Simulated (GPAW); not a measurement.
## Magnetic state of 1 ML Ni on Os(0001), fcc site, 3 substrate layers from several starts

A self-consistent run ends on one state, which hangs on the start. Several orders of 1 ML Ni on Os(0001), fcc site, 3 substrate layers are started in GPAW and their energies compared.

Calculated with GPAW 26.7.0; PBE; plane waves with GPAW's PAW setups, scalar-relativistic.

**1. Starting point**

The cell holds 4 atoms: 3 Os and 1 Ni. Cell: a = 2.734 Å, b = 2.734 Å, c = 20.395 Å, α = 90.0°, β = 90.0°, γ = 120.0°. pseudomorphic film on the substrate's lattice, hard-sphere layer spacings, unrelaxed, 14 A of vacuum. Vacuum lies along c.

Coordinates:

```
Os Ni
1.0
     2.73410    0.00000    0.00000
    -1.36705    2.36780    0.00000
     0.00000    0.00000   20.39454
Os Ni
3 1
Direct
  0.00000 0.00000 0.34323
  0.66667 0.33333 0.44913
  0.00000 0.00000 0.55504
  0.33333 0.66667 0.65677
```

**2. Start 1: ferro +**

The parallel start comes first: it fits the smallest cell, keeps the most symmetry and shows whether parallel moments form.

order1.py reads:

```python
import json
import numpy as np
from ase import Atoms
from ase.parallel import paropen, parprint
from gpaw import GPAW

atoms = Atoms(['Os', 'Os', 'Os', 'Ni'],
    cell=[[2.7341, 0.0, 0.0],
         [-1.36705, 2.3678, 0.0],
         [0.0, 0.0, 20.394535]],
    scaled_positions=[[0.0, 0.0, 0.343229],
         [0.666667, 0.333333, 0.449133],
         [0.0, 0.0, 0.555036],
         [0.333333, 0.666667, 0.656771]],
    pbc=True,
    magmoms=[0.0, 0.0, 0.0, 1.0])
atoms.calc = GPAW(mode={'name': 'pw', 'ecut': 500},
    xc='PBE',
    kpts={'size': (14, 14, 1), 'gamma': True},
    occupations={'name': 'fermi-dirac', 'width': 0.05},
    convergence={'density': 1e-05, 'energy': 1e-05},
    maxiter=250,
    symmetry={'tolerance': 1e-4},
    txt='order1.txt')
e = atoms.get_potential_energy(force_consistent=True)
res = {'free_energy': e, 'energy_sigma0': atoms.get_potential_energy(), 'fermi_energy': atoms.calc.get_fermi_level()}
res['moments'] = atoms.get_magnetic_moments().tolist()
res['total'] = atoms.get_magnetic_moment()
parprint('site moments (muB):', np.round(res['moments'], 3))
parprint(f"total moment: {res['total']:.3f} muB")
parprint(f'free energy: {e:.6f} eV')
atoms.calc.write('order1.gpw')
with paropen('results.json', 'w') as f:
    json.dump(res, f)
```

On the command line:

```sh
> OMP_NUM_THREADS=1 mpirun -n 4 gpaw python order1.py > order1.log
```

Numbers of over 12 decimals in the logs are rounded to 6 here.

What it wrote:

```text
site moments (muB): [-0.006 -0.028  0.03   0.435]
total moment: 0.413 muB
free energy: -38.556976 eV

--- order1.txt ---
Input parameters:
  mode=PW(ecut=500),
  convergence={'density': 1e-05, 'energy': 1e-05},
  kpts=MonkhorstPack(size=(14, 14, 1), gamma=True),
  maxiter=250,
  occupations=Occupations(name='fermi-dirac', width=0.05),
  symmetry=Symmetry(tolerance=0.0001),
  xc=XC(name='PBE')

Diagonalizing LCAO Hamiltonian
Converting LCAO to pw mode

        Ni

       Os

           Os

       Os

Atoms  # Å, Bohr magnetons
|   | symbol |         x |        y |         z |    initial magnetic moments |
|---|--------|-----------|----------|-----------|-----------------------------|
| 0 |     Os |  0.000000 | 0.000000 |  6.999996 | ( 0.0000,  0.0000,  0.0000) |
| 1 |     Os |  1.367051 | 0.789266 |  9.159859 | ( 0.0000,  0.0000,  0.0000) |
| 2 |     Os |  0.000000 | 0.000000 | 11.319701 | ( 0.0000,  0.0000,  0.0000) |
| 3 |     Ni | -0.000001 | 1.578534 | 13.394539 | ( 0.0000,  0.0000,  1.0000) |

Unit cell  # Å
| periodic |         x |        y |         z |   lengths |     angles |
|----------|-----------|----------|-----------|-----------|------------|
|      yes |  2.734100 | 0.000000 |  0.000000 |  2.734100 |  90.000000 |
|      yes | -1.367050 | 2.367800 |  0.000000 |  2.734100 |  90.000000 |
|      yes |  0.000000 | 0.000000 | 20.394535 | 20.394535 | 120.000001 |

Number of symmetries: 6

BZ-sampling:
  Number of BZ points: 196
  Number of IBZ points: 24

  Monkhorst-Pack size: [14, 14, 1]
  Monkhorst-Pack shift: [0.035714, 0.035714, 0.0]

K-points  # in reciprocal-cell coordinates
|     |                                coordinates |     weight |
|-----|--------------------------------------------|------------|
|   0 | (  0.00000000,   0.00000000,   0.00000000) | 0.00510204 |
|   1 | (  0.07142857,   0.00000000,   0.00000000) | 0.03061224 |
|   2 | (  0.14285714,  -0.07142857,   0.00000000) | 0.03061224 |
|   3 | (  0.14285714,   0.00000000,   0.00000000) | 0.03061224 |
|   4 | (  0.21428571,  -0.07142857,   0.00000000) | 0.06122449 |
|   5 | (  0.21428571,   0.00000000,   0.00000000) | 0.03061224 |
|   6 | (  0.28571429,  -0.14285714,   0.00000000) | 0.03061224 |
|   7 | (  0.28571429,  -0.07142857,   0.00000000) | 0.06122449 |
|   8 | (  0.28571429,   0.00000000,   0.00000000) | 0.03061224 |
|   9 | (  0.35714286,  -0.14285714,   0.00000000) | 0.06122449 |
| ... |                                            |            |
|  23 | (  0.50000000,   0.50000000,   0.00000000) | 0.01530612 |

Plane wave coefficients: 3393
Cutoff: 500.0 eV

Spin-components: 2 (collinear spins)
Bands:           40
Projectors:      24
Spin-degeneracy: 1
Datatype:        complex128

Parallelization:
  kpt:    4
  domain: 1
  band:   1

Density:
  Valence electrons: 58.0
  Components: 2
  Grid points: [ 15  15 108]
  Charge: 0.0  # |e|

Potential:
  Grid points: [ 15  15 108]

species:
  Os:
    name:    Osmium
    Z:       76.0
    valence: 14
    core:    62
    charge:  0.0  # [|e|]
    compensation charges:
      type: gauss
      rc: 0.39  # [Å]
      lmax: 2
    cutoffs:
      filter: 2.36  # [Å]
      core: 2.55  # [Å]
    projectors
    | kind |    occ | energy [eV] | rcut [Å] |
    |------|--------|-------------|----------|
    |   6s |  2.000 |      -6.125 |    1.349 |
    |   5p |  6.000 |     -50.878 |    1.397 |
    |   6p |  0.000 |      -1.276 |    1.397 |
    |   5d |  6.000 |      -6.274 |    1.244 |
    |    s |        |      21.086 |    1.349 |
    |    d |        |      20.938 |    1.244 |

    Using partial waves for Os as LCAO basis

  Ni:
    name:    Nickel
    Z:       28.0
    valence: 16
    core:    12
    charge:  0.0  # [|e|]
    compensation charges:
      type: gauss
      rc: 0.36  # [Å]
      lmax: 2
    cutoffs:
      filter: 2.14  # [Å]
      core: 1.98  # [Å]
    projectors
    | kind |    occ | energy [eV] | rcut [Å] |
    |------|--------|-------------|----------|
    |   4s |  2.000 |      -5.642 |    1.164 |
    |   3p |  6.000 |     -71.394 |    1.207 |
    |   4p |  0.000 |      -1.226 |    1.207 |
    |   3d |  8.000 |      -8.875 |    1.138 |
    |    s |        |      21.570 |    1.164 |
    |    d |        |      18.337 |    1.138 |

    Using partial waves for Ni as LCAO basis

Reference energy: -1448139.869563  # eV

eigensolver:
  PPCG
  Converge bands: occupied
  niter=2

density mixing:
  MSR1-Mixer
  Pratt-step length: 0.05
  Maximum mixing coefficient: 0.75
  Old densities: 10
  SVD Regularization: 0.005
  Good broyden scale: 1.0
  Trust region scale: 1.0
  Backstep threshold: 4.0
  History deletion threshold: 6.0
  Fourier metric: weight=20.0, sigma=0.015

occupation numbers:
  Fermi-Dirac:
    width: 0.0500  # eV

poisson solver:
  ecut: 4000.0  # eV

xc functional:
  name: PBE with 2 nearest neighbor stencil

convergence criteria:
- Maximum integral of absolute [dens]ity change: 1e-05 electrons / valence electron
- Maximum [total energy] change in last 3 cyles: 1e-05 eV / valence electron
- Maximum integral of absolute [eigenst]ate change: 4e-08 eV^2 / valence electron
maximum number of iterations: 250

SCF iterations
|iter     |      energy | eigst |  dens |  magmom |
|---------|-------------|-------|-------|---------|
|iter:   1|       0s |  -41.052203 | +0.42 |       |  +1.0005|
|iter:   2|       1s |  -44.431435 | -0.82 | -1.04 |  +0.9571|
|iter:   3|       3s |  -39.754080 | -1.38 | -0.83 |  +0.9754|
|iter:   4|       4s |  -39.109703 | -2.23 | -1.10 |  +0.9430|
|iter:   5|       5s |  -39.299323 | -1.70 | -1.25 |  +0.8691|
|iter:   6|       7s |  -38.716186 | -2.36 | -1.26 |  +0.8691|
|iter:   7|       8s |  -38.567017 | -2.30 | -1.46 |  +0.8281|
|iter:   8|      10s |  -38.514808 | -2.50 | -1.57 |  +0.7716|
|iter:   9|      11s |  -38.559812 | -2.67 | -1.66 |  +0.6947|
|iter:  10|      13s |  -38.516008 | -3.15 | -1.69 |  +0.6534|
|iter:  11|      14s |  -38.533060 | -3.02 | -1.96 |  +0.5956|
|iter:  12|      16s |  -38.537092 | -3.02 | -2.06 |  +0.5251|
|iter:  13|      17s |  -38.540192 | -3.51 | -2.50 |  +0.4773|
|iter:  14|      19s |  -38.540957 | -3.83 | -2.75 |  +0.4532|
|iter:  15|      20s |  -38.540592 | -4.36 | -2.82 |  +0.4425|
|iter:  16|      22s |  -38.540661c| -5.05 | -2.96 |  +0.4298|
|iter:  17|      23s |  -38.540665c| -5.39 | -3.40 |  +0.4240|
|iter:  18|      25s |  -38.540731c| -5.59 | -3.60 |  +0.4203|
|iter:  19|      26s |  -38.540655c| -5.76 | -3.47 |  +0.4189|
|iter:  20|      28s |  -38.540653c| -6.34 | -3.97 |  +0.4165|
|iter:  21|      29s |  -38.540634c| -6.69 | -4.09 |  +0.4147|
|iter:  22|      30s |  -38.540639c| -7.28 | -4.37 |  +0.4137|
|iter:  23|      32s |  -38.540634c| -7.50c| -4.55 |  +0.4135|
|iter:  24|      33s |  -38.540633c| -7.89c| -4.55 |  +0.4133|
|iter:  25|      34s |  -38.540636c| -8.01c| -4.98 |  +0.4132|
|iter:  26|      35s |  -38.540634c| -8.37c| -4.97 |  +0.4132|
|iter:  27|      36s |  -38.540641c| -7.71c| -5.53c|  +0.4132|

Converged in 27 steps
Energy contributions relative to reference atoms: (reference = -1448139.869563)

Energy contributions:
  Kinetic:          -1.663950
  Coulomb:          -1.612423
  Zero:             -0.448309
  External:          0.000000
  Xc:              -34.799624
  Entropy:          -0.032670
  Spinorbit:         0.000000
  ----------------------------
  Free energy:     -38.556976
  Extrapolated:    -38.540641

dipole moment: (-7.940560, -17.953398, 0.047898)  # |e|*Ang

Total magnetic moment: (0.000000, 0.000000, 0.413226)

Local magnetic moments
|        x |        y |         z |
|----------|----------|-----------|
| 0.000000 | 0.000000 | -0.006345 |  # Os   0
| 0.000000 | 0.000000 | -0.027769 |  # Os   1
| 0.000000 | 0.000000 |  0.030048 |  # Os   2
| 0.000000 | 0.000000 |  0.435330 |  # Ni   3

Fermi level: 2.724
Eigenvalues  # (at kpt = [0.000, 0.000, 0.000])
| band index |      eig [eV] | occ [0-1] |      eig [eV] | occ [0-1] |
|------------|---------------|-----------|---------------|-----------|
|          0 |       -60.687 |     1.000 |       -60.176 |     1.000 |
|        ... |               |           |               |           |
|         24 |         0.870 |     1.000 |         1.330 |     1.000 |
|         25 |         1.004 |     1.000 |         1.408 |     1.000 |
|         26 |         1.004 |     1.000 |         1.408 |     1.000 |
|         27 |         1.927 |     1.000 |         2.235 |     1.000 |
|         28 |         1.927 |     1.000 |         2.235 |     1.000 |
|         29 |         2.305 |     1.000 |         2.341 |     1.000 |
|         30 |         2.308 |     1.000 |         2.341 |     1.000 |
|         31 |         2.308 |     1.000 |         2.346 |     0.999 |
|         32 |         3.313 |     0.000 |         3.322 |     0.000 |
|         33 |         3.786 |     0.000 |         3.817 |     0.000 |
|         34 |         3.786 |     0.000 |         3.817 |     0.000 |
|         35 |         4.469 |     0.000 |         4.473 |     0.000 |
|         36 |         4.469 |     0.000 |         4.473 |     0.000 |
|         37 |         7.446 |     0.000 |         7.450 |     0.000 |
|         38 |         7.817 |     0.000 |         7.821 |     0.000 |
|         39 |         9.245 |     0.000 |         9.254 |     0.000 |

No gap
No difference between direct/indirect transitions
```

Wall time 43 s (4 MPI ranks of Intel Xeon Platinum 8559C (Emerald Rapids), shared host); peak memory 1 GiB; 2.8 min of CPU time.

Spin moment in the augmentation sphere by atom:

```
atom  spin moment in the augmentation sphere (μB)
 Os1                                       -0.006
 Os2                                       -0.028
 Os3                                        0.030
 Ni4                                        0.435
```

Numbers from this step:

```yaml
magnetization: 0.4132 μB
final_state: ferromagnetic
```

After 27 cycles the largest moment stands at 0.435 μB.

(Continued in part 2 of 2.)

[Logs and program files are shortened in this print: banners, set-up blocks, solver, clock and traceback lines can be left out without a mark of their own.]

[Logs are printed without paths, hosts, clocks, repeated set-up lines and the standing remarks that a program may print on its own settings, such as how far it seeks lower states.]

[Hosts, paths, dates, database ids (printed as entryN), source tags and the programs' standing remarks are cut or masked in the printed files.]

[Where a cell is said to come from a database of computed structures, the database is the Materials Project.]
